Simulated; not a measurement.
# Is the response still linear at 0.5 V/Å? 1T-BiSeBr bilayer, like faces together

The dipole of a slab grows in proportion to a weak field along its normal. Does the weak-field slope carry to a strong field?

**Method.** Plane waves with PAW datasets (the program's set soft_2), LDA; atoms held at their relaxed places, 18 Å of vacuum, dipole correction, cell area 14.37 Å², 12×12 k-points, smearing 0.02585 eV. Without field the slab has a gap of 0.94 eV.

```
  run  field (V/Å)  dipole (e·Å)
run 1        −0.10      −0.08236
run 2         0.00       0.00168
run 3         0.10       0.08572
run 4         0.50             ?
```

**Question.** What value belongs in the row marked “?”, and how far can the other rows tell?

A least-squares line through the 3 rows shown has slope 0.840400 and intercept 0.001680; no row lies more than 0.00001 e·Å off it. A perfect conductor with that slope would be 180.95 × 0.84040 / 14.37 = 10.58 Å thick. At 0.50 it gives 0.840400 × 0.50 + 0.001680 = 0.42188 e·Å, beyond the rows fitted. Rounding and scatter of the rows alone allow about ±0.00002 e·Å there.

The run itself gives 0.42217 e·Å: a miss of +0.00029 e·Å. That is under 1 % of the induced dipole, so the response is still linear.

Caveats: Ions are held, so this is the electronic response. Of the series that stay linear within 1 %, this collection keeps about one in seven, and it keeps all that bend. Spin-orbit coupling is left out, which changes the bands of elements this heavy.

Wall times in the study that this comes from, which may hold more runs than are used here (BiSeBr, 6 atoms, k-mesh 12×12×1, cutoff 420 eV), all on 4 threads of Arm Neoverse V2, shared host:

| run | level | runs | wall time |
| --- | --- | --- | --- |
| cell relaxation | LDA | 1 | 2.7 min |
| SCF, bands and DOS | LDA | 2 | 29 to 31 s each |
| SCF and bands | LDA | 3 | 23 s each |
| relaxation of atoms | LDA | 2 | 29 s each |
| SCF and bands | PBE, spin-orbit | 2 | 2.8 to 3.6 min each |

[Logs are printed without paths, hosts, clocks, repeated set-up lines and the standing remarks that a program may print on its own settings, such as how far it seeks lower states.]
